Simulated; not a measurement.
## Simulated STM of Ni(111)-(√3×√3)R30°-Ce surface alloy

What would an STM show on Ni(111)-(√3×√3)R30°-Ce surface alloy at several biases?

Method: plane-wave DFT, PBE, built-in PAW, in the first sound run; inputs show where later runs differ.

In doubt: a part-filled 4f shell, where there is one, can sit in one of many states, so energies may not be the lowest and differences between runs may mislead.

### Step 1. The structure

The cell holds 12 atoms: 11 Ni and 1 Ce. Cell: a = 4.311 Å, b = 4.311 Å, c = 24.677 Å, α = 90.0°, β = 90.0°, γ = 60.0°. Vacuum lies along c.

### Step 2. Relaxation

The structure is relaxed first, because levels and dipoles at a surface follow the positions of the outer atoms.

input.yaml

```yaml
crystal:
  lattice:
    - [4.3111019473, 0.0, 0.0]
    - [2.1555509736, 3.7335238047, 0.0]
    - [0.0, 0.0, 24.6768188426]
  atoms:
    - { symbol: Ni, position: [0.0, 0.0, 0.3444528265], spin: 0.7 }
    - { symbol: Ni, position: [0.33333333, 0.33333333, 0.3444528265], spin: 0.7 }
    - { symbol: Ni, position: [0.66666667, 0.66666667, 0.3444528265], spin: 0.7 }
    - { symbol: Ni, position: [0.0, 0.66666667, 0.4268083749], spin: 0.7 }
    - { symbol: Ni, position: [0.33333333, 0.0, 0.4268083749], spin: 0.7 }
    - { symbol: Ni, position: [0.66666667, 0.33333333, 0.4268083749], spin: 0.7 }
    - { symbol: Ni, position: [0.0, 0.33333333, 0.5091639232], spin: 0.7 }
    - { symbol: Ni, position: [0.33333333, 0.66666667, 0.5091639232], spin: 0.7 }
    - { symbol: Ni, position: [0.66666667, 0.0, 0.5091639232], spin: 0.7 }
    - { symbol: Ni, position: [0.0, 0.0, 0.5915194716], spin: 0.7 }
    - { symbol: Ni, position: [0.33333333, 0.33333333, 0.5915194716], spin: 0.7 }
    - { symbol: Ce, position: [0.66666667, 0.66666667, 0.6555471735] }
magnetization:
  spin_polarized: true
kpoints:
  mp_grid: { grid: [8, 8, 1] }
hamiltonian:
  xc: pbe
scf:
  occupations: { method: fermi_dirac, width: 0.1 }
  convergence: { dr2_threshold: 1.0e-08 }
efield:
  axis: 3
  dipole_correction: true
  ramp_position: 0.97
  ramp_width: 0.06
relax:
  f_tol: 0.015
  max_steps: 90
  constraints: [{ sites: [0, 1, 2, 3, 4, 5] }]
output:
  write_potential: true
  write_density: true
  volumetric_format: npy
```

The run is started by

```sh
$ dft run input.yaml --threads 4 --pin off --max-ram 12288MiB --backend cpu --events-out ev --progress --plain --runs-dir out
```

Numbers of over 12 decimals in the logs are rounded to 6 here.

Log:

```text
Engine: dft, x86_64-unknown-linux-gnu
Pseudopotentials: kind: paw
Pseudopotential: Ni, paw, valence charge 18, recommended cutoff 420 eV (normal), Ni.paw
Pseudopotential: Ce, paw, valence charge 12, recommended cutoff 420 eV (normal), Ce.paw
Functional definition: PBE
  parameter kappa = 0.804
  parameter beta = 0.066725
  exchange = pbe_x(kappa = kappa, mu = beta*pi^2/3)
  correlation = pbe_c(beta = beta)
Crystal: 12 atoms, lattice volume = 397.188 Å³
Basis set: ecut = 420 eV, 7709 PW (Γ), exchange–correlation on 60×60×360 points (8 copies of the dense FFT grid, shifted against one another)
Bands: 131, of which v1, the nominal top of the filled ones, is band 105 counted from 1 (104 counted from 0)
Symmetry: 6 space group operations
k-points: 10 of 64 (time reversal used)
Non-local potential: Ni, projectors of the file, l = 0: 3, l = 1: 2, l = 2: 3, l = 3: 1
Non-local potential: Ce, projectors of the file, l = 0: 3, l = 1: 2, l = 2: 2, l = 3: 3
PAW form: soft (Blöchl's): semilocal exchange-correlation on the pseudo side does not see the compensation charge
PAW one-centre angular grid: Ni, 590 points (default); XC on 64 Gauss nodes
PAW one-centre angular grid: Ce, 590 points (default); XC on 64 Gauss nodes
Initial density: superposition of atomic densities (neutral atoms: chi_scale 0, normalization atom)
Starting moments: Σ|m| = 7.7 μB on 11 of 12 sites
Initial wavefunctions: pseudopotential atomic-orbital guess
Functional: x = pbe(κ = 0.804, μ = 0.219515), c = pbe(β = 0.066725)
SCF iter   1: F=—  HF=-70800.326684 eV  |F-HF|=—  |Δ(HF+E_count)|=         —  Δρ=2.27e-2 (↑1.50e-2 ↓2.27e-2)  dr2=1.78e1  dr2_m=5.97e-1  M=7.170 μB ∫|m|=8.422 μB  β_m=1.00  ethr=3.10e-3  p=-0.000 e·Å  D=-1.14e-6 V/Å  ΔV_dip=0.00 eV  dr2_dipole=8.33e-1  V_vac-E_F(+/−)=7.20/7.20 eV  ⟨swp⟩=9.2  Hψ=12786  notcnv=0  defer=26
Mixer restart at iter 1: flushing history
efield: sawtooth ramp at fractional position 0.9700 (set: `efield.ramp_position`, or a place that a band, a saddle search or an elastic batch's reference lends), width 0.0600; the density the first Hamiltonian is built on has a dipole p = -0.000 e·Å; the dipole correction subtracts the counter field D = -1.14e-6 V/Å, which shifts the + side's vacuum level by +0.00 eV against the − side's; the planar-averaged density in the ramp window peaks in size at 1.0e-5 e/Å³
preconditioner: auto → LDOS  [metal: Δε(μ)=0.010 eV  Ē_g=5.262 eV  σ=0.100 eV  W_gap=0.03  n_scr=108 (ndim 8)  ℏωp=20.4 eV  f_vac=0.551  D(μ)=21.90/eV (n_scr^D=204)]
spin=Collinear: LDOS preconditioning applied to the charge; magnetization (m = ρ↑ − ρ↓) channel mixes plain (no charge-response kernel on spin).
SCF iter   2: F=—  HF=-70801.895085 eV  |F-HF|=—  |Δ(HF+E_count)|=    1.57e0  Δρ=1.40e-2 (↑1.40e-2 ↓1.02e-2)  dr2=3.52e0  dr2_m=1.92e-1  M=6.651 μB ∫|m|=9.133 μB  β_m=0.38  ethr=3.10e-3  p=0.235 e·Å  D=1.07e-1 V/Å  ΔV_dip=-2.64 eV  dr2_dipole=9.69e-3  V_vac-E_F(+/−)=3.75/6.40 eV  ⟨swp⟩=3.1  Hψ=4742  notcnv=0  defer=69
density mixer auto → msr1: a metal under ldos (density of states about μ 4.12 of a free-electron gas's, 108 screened modes)
SCF iter   3: F=—  HF=-70807.062202 eV  |F-HF|=—  |Δ(HF+E_count)|=    5.17e0  Δρ=7.03e-3 (↑6.70e-3 ↓7.03e-3)  dr2=1.82e0  dr2_m=8.55e-2  M=6.463 μB ∫|m|=9.512 μB  β_m=0.46  ethr=1.67e-3  p=0.321 e·Å  D=1.46e-1 V/Å  ΔV_dip=-3.61 eV  dr2_dipole=1.07e0  V_vac-E_F(+/−)=2.16/5.77 eV  ⟨swp⟩=5.2  Hψ=4971  notcnv=0  defer=67
SCF iter   4: F=—  HF=-70808.670576 eV  |F-HF|=—  |Δ(HF+E_count)|=    1.61e0  Δρ=8.16e-3 (↑6.07e-3 ↓8.16e-3)  dr2=4.65e-1  dr2_m=6.01e-2  M=6.156 μB ∫|m|=9.354 μB  β_m=0.73  ethr=8.65e-4  p=0.278 e·Å  D=1.26e-1 V/Å  ΔV_dip=-3.12 eV  dr2_dipole=4.06e-2  V_vac-E_F(+/−)=2.33/5.46 eV  ⟨swp⟩=3.6  Hψ=3303  notcnv=0  defer=50
SCF iter   5: F=—  HF=-70810.141208 eV  |F-HF|=—  |Δ(HF+E_count)|=    1.47e0  Δρ=5.90e-3 (↑2.88e-3 ↓5.90e-3)  dr2=3.80e-1  dr2_m=3.78e-2  M=5.698 μB ∫|m|=9.056 μB  β_m=0.86  ethr=2.22e-4  p=0.231 e·Å  D=1.05e-1 V/Å  ΔV_dip=-2.60 eV  dr2_dipole=1.02e-1  V_vac-E_F(+/−)=2.64/5.23 eV  ⟨swp⟩=2.9  Hψ=4753  notcnv=0  defer=49
SCF iter   6: F=—  HF=-70810.319107 eV  |F-HF|=—  |Δ(HF+E_count)|=   1.78e-1  Δρ=6.77e-3 (↑2.71e-3 ↓6.77e-3)  dr2=3.03e-1  dr2_m=2.56e-2  M=5.405 μB ∫|m|=8.853 μB  β_m=0.86  ethr=1.81e-4  p=0.235 e·Å  D=1.07e-1 V/Å  ΔV_dip=-2.64 eV  dr2_dipole=3.81e-2  V_vac-E_F(+/−)=2.50/5.14 eV  ⟨swp⟩=2.3  Hψ=4668  notcnv=0  defer=55
SCF iter   7: F=—  HF=-70810.311703 eV  |F-HF|=—  |Δ(HF+E_count)|=         —  Δρ=3.40e-3 (↑3.39e-3 ↓3.40e-3)  dr2=5.20e-2  dr2_m=2.96e-2  M=5.090 μB ∫|m|=8.569 μB  β_m=0.86  ethr=1.44e-4  p=0.233 e·Å  D=1.06e-1 V/Å  ΔV_dip=-2.62 eV  dr2_dipole=8.94e-4  V_vac-E_F(+/−)=2.39/5.01 eV  ⟨swp⟩=2.7  Hψ=4298  notcnv=0  defer=58
SCF iter   8: F=—  HF=-70810.316929 eV  |F-HF|=—  |Δ(HF+E_count)|=   5.23e-3  Δρ=3.00e-3 (↑2.26e-3 ↓3.00e-3)  dr2=1.33e-1  dr2_m=2.30e-3  M=5.027 μB ∫|m|=8.479 μB  β_m=0.77  ethr=2.47e-5  p=0.230 e·Å  D=1.05e-1 V/Å  ΔV_dip=-2.59 eV  dr2_dipole=3.53e-2  V_vac-E_F(+/−)=2.48/5.07 eV  ⟨swp⟩=2.0  Hψ=4802  notcnv=0  defer=60
SCF iter   9: F=—  HF=-70810.308575 eV  |F-HF|=—  |Δ(HF+E_count)|=   8.35e-3  Δρ=1.88e-3 (↑1.08e-3 ↓1.88e-3)  dr2=1.92e-2  dr2_m=1.71e-3  M=4.991 μB ∫|m|=8.391 μB  β_m=0.66  ethr=2.47e-5  p=0.222 e·Å  D=1.01e-1 V/Å  ΔV_dip=-2.49 eV  dr2_dipole=2.49e-3  V_vac-E_F(+/−)=2.55/5.05 eV  ⟨swp⟩=2.1  Hψ=4386  notcnv=0  defer=59
SCF iter  10: F=—  HF=-70810.303476 eV  |F-HF|=—  |Δ(HF+E_count)|=   5.10e-3  Δρ=4.35e-4 (↑4.35e-4 ↓3.56e-4)  dr2=1.29e-3  dr2_m=3.40e-4  M=4.977 μB ∫|m|=8.368 μB  β_m=0.70  ethr=9.13e-6  p=0.226 e·Å  D=1.03e-1 V/Å  ΔV_dip=-2.54 eV  dr2_dipole=2.70e-4  V_vac-E_F(+/−)=2.52/5.06 eV  ⟨swp⟩=2.0  Hψ=4195  notcnv=0  defer=60
SCF iter  11: F=—  HF=-70810.303645 eV  |F-HF|=—  |Δ(HF+E_count)|=   1.68e-4  Δρ=3.18e-4 (↑1.66e-4 ↓3.18e-4)  dr2=2.51e-4  dr2_m=1.56e-4  M=4.979 μB ∫|m|=8.354 μB  β_m=0.79  ethr=6.16e-7  p=0.226 e·Å  D=1.03e-1 V/Å  ΔV_dip=-2.54 eV  dr2_dipole=6.19e-6  V_vac-E_F(+/−)=2.53/5.08 eV  ⟨swp⟩=3.4  Hψ=5789  notcnv=0  defer=60
SCF iter  12: F=—  HF=-70810.303768 eV  |F-HF|=—  |Δ(HF+E_count)|=   1.23e-4  Δρ=1.92e-4 (↑1.42e-4 ↓1.92e-4)  dr2=3.14e-4  dr2_m=1.03e-5  M=4.976 μB ∫|m|=8.344 μB  β_m=0.69  ethr=1.20e-7  p=0.226 e·Å  D=1.03e-1 V/Å  ΔV_dip=-2.55 eV  dr2_dipole=2.94e-5  V_vac-E_F(+/−)=2.53/5.07 eV  ⟨swp⟩=2.1  Hψ=4478  notcnv=0  defer=60
[...]
SCF iter   4: F=—  HF=-70810.843193 eV  |F-HF|=—  |Δ(HF+E_count)|=   5.25e-6  Δρ=2.00e-5 (↑1.71e-5 ↓2.00e-5)  dr2=7.90e-6  dr2_m=5.65e-7  M=4.931 μB ∫|m|=6.667 μB  β_m=0.49  ethr=8.22e-9  p=0.279 e·Å  D=1.27e-1 V/Å  ΔV_dip=-3.13 eV  dr2_dipole=2.31e-6  V_vac-E_F(+/−)=1.95/5.08 eV  ⟨swp⟩=2.0  Hψ=3844  notcnv=0  defer=68
SCF iter   5: F=—  HF=-70810.843195 eV  |F-HF|=—  |Δ(HF+E_count)|=   1.80e-6  Δρ=1.30e-5 (↑1.30e-5 ↓1.18e-5)  dr2=2.36e-7  dr2_m=5.08e-7  M=4.931 μB ∫|m|=6.667 μB  β_m=0.75  ethr=3.76e-9  p=0.279 e·Å  D=1.27e-1 V/Å  ΔV_dip=-3.13 eV  dr2_dipole=7.28e-9  V_vac-E_F(+/−)=1.95/5.08 eV  ⟨swp⟩=2.0  Hψ=3675  notcnv=0  defer=68
SCF iter   6: F=—  HF=-70810.843195 eV  |F-HF|=—  |Δ(HF+E_count)|=   6.29e-7  Δρ=8.61e-6 (↑8.61e-6 ↓7.22e-6)  dr2=2.76e-7  dr2_m=1.63e-7  M=4.931 μB ∫|m|=6.667 μB  β_m=0.87  ethr=1.12e-10  p=0.279 e·Å  D=1.27e-1 V/Å  ΔV_dip=-3.13 eV  dr2_dipole=2.47e-8  V_vac-E_F(+/−)=1.95/5.08 eV  ⟨swp⟩=3.0  Hψ=5854  notcnv=0  defer=68
SCF iter   7: F=—  HF=-70810.843195 eV  |F-HF|=—  |Δ(HF+E_count)|=   1.60e-7  Δρ=7.51e-6 (↑6.26e-6 ↓7.51e-6)  dr2=4.36e-7  dr2_m=1.27e-8  M=4.932 μB ∫|m|=6.667 μB  β_m=0.68  ethr=1.12e-10  p=0.279 e·Å  D=1.27e-1 V/Å  ΔV_dip=-3.13 eV  dr2_dipole=3.56e-8  V_vac-E_F(+/−)=1.95/5.08 eV  ⟨swp⟩=2.3  Hψ=4745  notcnv=0  defer=68
SCF iter   8: F=—  HF=-70810.843195 eV  |F-HF|=—  |Δ(HF+E_count)|=   1.03e-7  Δρ=1.75e-6 (↑1.75e-6 ↓1.32e-6)  dr2=2.35e-8  dr2_m=2.73e-9  M=4.932 μB ∫|m|=6.667 μB  β_m=0.69  ethr=1.12e-10  p=0.279 e·Å  D=1.27e-1 V/Å  ΔV_dip=-3.13 eV  dr2_dipole=4.12e-9  V_vac-E_F(+/−)=1.95/5.08 eV  ⟨swp⟩=2.1  Hψ=4668  notcnv=0  defer=68
SCF iter   9: F=—  HF=-70810.843195 eV  |F-HF|=—  |Δ(HF+E_count)|=   2.14e-8  Δρ=1.24e-6 (↑6.93e-7 ↓1.24e-6)  dr2=6.93e-9  dr2_m=1.27e-9  M=4.932 μB ∫|m|=6.667 μB  β_m=0.62  ethr=1.12e-11  p=0.279 e·Å  D=1.27e-1 V/Å  ΔV_dip=-3.13 eV  dr2_dipole=4.87e-11  V_vac-E_F(+/−)=1.95/5.08 eV  ⟨swp⟩=2.5  Hψ=5008  notcnv=0  defer=68
SCF iter  10: F=—  HF=-70810.843195 eV  |F-HF|=—  |Δ(HF+E_count)|=   1.27e-9  Δρ=6.89e-7 (↑6.89e-7 ↓3.14e-7)  dr2=2.12e-9  dr2_m=4.97e-10  M=4.932 μB ∫|m|=6.667 μB  β_m=0.57  ethr=3.30e-12  p=0.279 e·Å  D=1.27e-1 V/Å  ΔV_dip=-3.13 eV  dr2_dipole=1.65e-11  V_vac-E_F(+/−)=1.95/5.08 eV  ⟨swp⟩=2.9  Hψ=5213  notcnv=0  defer=68
SCF iter  11: F=-70810.843195 eV  HF=-70810.843195 eV  |F-HF|=6.85e-9  |Δ(HF+E_count)|=   1.16e-9  Δρ=6.41e-7 (↑1.71e-7 ↓6.41e-7)  dr2=5.70e-9  dr2_m=2.69e-10  M=4.932 μB ∫|m|=6.667 μB  ethr=1.01e-12  p=0.279 e·Å  D=1.27e-1 V/Å  ΔV_dip=-3.13 eV  dr2_dipole=1.37e-9  V_vac-E_F(+/−)=1.95/5.08 eV  ⟨swp⟩=6.1  Hψ=17218  notcnv=0
SCF 6 converged in 11 iterations: F = -70810.843195 eV  dr2 = 5.70e-9
relax step   6: F+E_penalty+E_count = -70810.84319528 eV  Δ(F+E_penalty+E_count) = -1.664e-4 eV  max|allowed force component| = 3.441e-3 eV/Å  Δτ_max = 0.0029 Å  (11 SCF iters, accepted)
NSCF: frozen V_eff on 10 k-points
the band table was solved once a step of the walk had ended and its energy, with any forces and stress, was formed, with the checks that follow a solve (11911 applications of the Hamiltonian). They found nothing against the state; the energy, forces and stress were not computed again (output.eigenvalues in the input reference)
WARN: The output density's exchange-correlation potential varies sharply where the density is thin. Do not read a vacuum level from v_tot or v_xc, or from such a field of the output density. On a cell that repeats whose density bears no net charge and no dipole along the vacuum's axis use v_es (v_loc + v_h of the components); under efield.dipole_correction with no amplitude use v_es + v_field, which holds any externa [...]
SCF converged after 11 iterations
Magnetization: 4.9316 μB (107.4658 up, 102.5342 down)
Absolute magnetization: 6.6734 μB (∫|ρ↑−ρ↓|, with the PAW one-centre terms)
Spin contamination: 0.3194 ħ² per cell (⟨S²⟩ above its minimum at these occupations)
Per-site moments (μB) at R_I (Å): [(0.706241, 1.026719), (0.706241, 1.026719), (0.727060, 1.026719), (0.688544, 1.026022), (0.688544, 1.026022), (0.688544, 1.026022), (0.460161, 1.007894), (0.460161, 1.007894), (0.460161, 1.007894), (0.071272, 1.007894), (0.071272, 1.007894), (-0.344811, 1.099976)]
Free energy (F): -70810.843195 eV
Harris-Foulkes:  -70810.843195 eV  (|F-HF|=6.85e-9)
Internal energy: -70810.163353 eV  (E = F + TS)
E sigma→0 (E₀):  -70810.503274 eV
Entropy (-TS):   -0.679842 eV (-56.653 meV/atom)
Fermi energy:    4.430955 eV
Dipole field:    D = 0.126912 V/Å  (p = 0.278572 e·Å, saw-weighted, corrected)
Work function:   Φ+ = 1.9519 eV   Φ− = 5.0838 eV
Levels:          The Fermi level and band energies are counted from a zero that moves with the ramp; work functions are not
--- Per-component energies (eV) ---
  E_band       = -5953.694252
  E_kinetic    = 3478.367479
  E_local      = -501504.489407  (includes V_loc(G=0)·N_el)
  E_nonlocal   = 6960.421951
  E_hartree    = 246147.836849
  E_xc         = -1152.313018
  E_vxc        = -1445.423629  (∫ρ·V_xc dr)
  E_paw        = -23415.269961  (= ΣΔE_a)
  E_vpaw       = -5760.572580  (= ΣTr[D̂ρ^β])
  E_aug_tail   = 0.005865  (compensation charges beyond the density's cutoff)
  E_efield     = 0.017677  (sawtooth field / dipole correction)
  E_vefield    = 22.291579  (∫n·V_field dr)
  E_ewald      = 198675.259211
  E_smearing   = -0.679842  (= −TS)
  E_closure    = 0.000000  (closes the sum)
  Σ components = -70810.843195   (vs F -70810.843195, Δ=0.00e0)
--- Forces (eV/Å), atoms counted from 1 ---
  atom   1  Ni    -0.00000000     0.00000000     0.13056859
  atom   2  Ni     0.00000000     0.00000000     0.13056859
  atom   3  Ni     0.00000000     0.00000000     0.19280187
  atom   4  Ni    -0.00968067    -0.00000000    -0.15048416
  atom   5  Ni     0.00484034    -0.00838371    -0.15048416
  atom   6  Ni     0.00484034     0.00838371    -0.15048416
  atom   7  Ni    -0.00172074     0.00298041    -0.00045441
  atom   8  Ni     0.00344149     0.00000000    -0.00045441
  atom   9  Ni    -0.00172074    -0.00298041    -0.00045441
  atom  10  Ni     0.00000000    -0.00000000    -0.00126190
  atom  11  Ni    -0.00000000     0.00000000    -0.00126190
  atom  12  Ce     0.00000000    -0.00000000     0.00141068
  max |Σ_I F_I| component: 1.02e-5 eV/Å
--- Band table (eV; the first three rows and the last of 20) ---
  k-point 0 ↑: bands = [... 101 lower, 3.6766, 3.6766, 3.7302, 3.7302, 3.8563, 3.8563, 4.3619, 4.7324, ... 22 higher]
  k-point 1 ↑: bands = [... 101 lower, 3.6474, 3.7108, 3.7609, 3.7973, 3.8669, 3.9862, 4.7032, 4.8105, ... 22 higher]
  k-point 2 ↑: bands = [... 101 lower, 3.6870, 3.7750, 3.8359, 3.8454, 3.9431, 4.4113, 4.6537, 4.9039, ... 22 higher]
  k-point 9 ↓: bands = [... 101 lower, 4.3617, 4.3709, 4.3922, 4.5172, 4.5367, 4.5526, 4.5538, 4.6363, ... 22 higher]
--- Relaxed structure (6 steps of the walk, 6 accepted, 0 SCFs on fresh bases) ---
  F+E_penalty+E_count = -70810.84319528 eV   max|allowed force component| = 3.441e-3 eV/Å
  atoms:
    - { symbol: Ni, position: [0.0, 0.0, 0.3444528265] }
    - { symbol: Ni, position: [0.333333, 0.333333, 0.3444528265] }
    - { symbol: Ni, position: [0.666667, 0.666667, 0.3444528265] }
    - { symbol: Ni, position: [1.6666666935449825e-9, 0.666667, 0.426808] }
    - { symbol: Ni, position: [0.333333, 1.6666666750412653e-9, 0.426808] }
    - { symbol: Ni, position: [0.666667, 0.333333, 0.426808] }
    - { symbol: Ni, position: [-0.00317112, 0.336504, 0.509274] }
    - { symbol: Ni, position: [0.336504, 0.666667, 0.509274] }
    - { symbol: Ni, position: [0.666667, -0.00317112, 0.509274] }
    - { symbol: Ni, position: [-5.018650471587326e-19, 0, 0.589150] }
    - { symbol: Ni, position: [0.333333, 0.333333, 0.589150] }
    - { symbol: Ce, position: [0.666667, 0.666667, 0.627926] }
```

Elapsed: 3.5 min, on 4 threads of AMD EPYC 9R14 (Zen 4), shared host; peak memory 2 GiB.

Step by step:

```csv
step,energy less that of the first step (eV),largest force component (eV/Å)
1,0.0000,1.4960
2,-0.2679,1.0889
3,-0.4457,0.6111
4,-0.5288,0.1852
5,-0.5393,0.0295
6,-0.5394,0.0034
```

The run keeps the 6 symmetry operations that it works with, so distortions that break them were not tested.

The atoms that moved most (Å):

```csv
atom,dx,dy,dz,length
Ce12,0.000,0.000,-0.682,0.682
Ni11,0.000,0.000,-0.058,0.058
Ni10,0.000,0.000,-0.058,0.058
Ni9,-0.007,-0.012,0.003,0.014
Ni7,-0.007,0.012,0.003,0.014
Ni8,0.014,0.000,0.003,0.014
```

This step gave:

```yaml
energy_at_zero_smearing: -70810.5033 eV
total_moment: 4.932 μB
work_function_upper_face: 1.952 eV
work_function_lower_face: 5.084 eV
dipole_along_the_normal: 0.2786 e·Å
step_between_the_vacuum_levels: -3.132 eV
```

Site moment by atom:

```csv
atom,site moment (μB)
Ni1,0.706
Ni2,0.706
Ni3,0.727
Ni4,0.689
Ni5,0.689
Ni6,0.689
Ni7,0.460
Ni8,0.460
Ni9,0.460
Ni10,0.071
Ni11,0.071
Ce12,-0.345
```

The relaxation took 6 steps and lowered the energy by 0.54 eV; the largest force on the free atoms ends at 0.0034 eV/Å.

The work function of the upper face is 1.95 eV.

[end of part 1 of 3]

[Logs are printed without paths, hosts, clocks, repeated set-up lines and the standing remarks that a program may print on its own settings, such as how far it seeks lower states.]

[Hosts, paths, dates, database ids (printed as entryN), source tags and the programs' standing remarks are cut or masked in the printed files.]
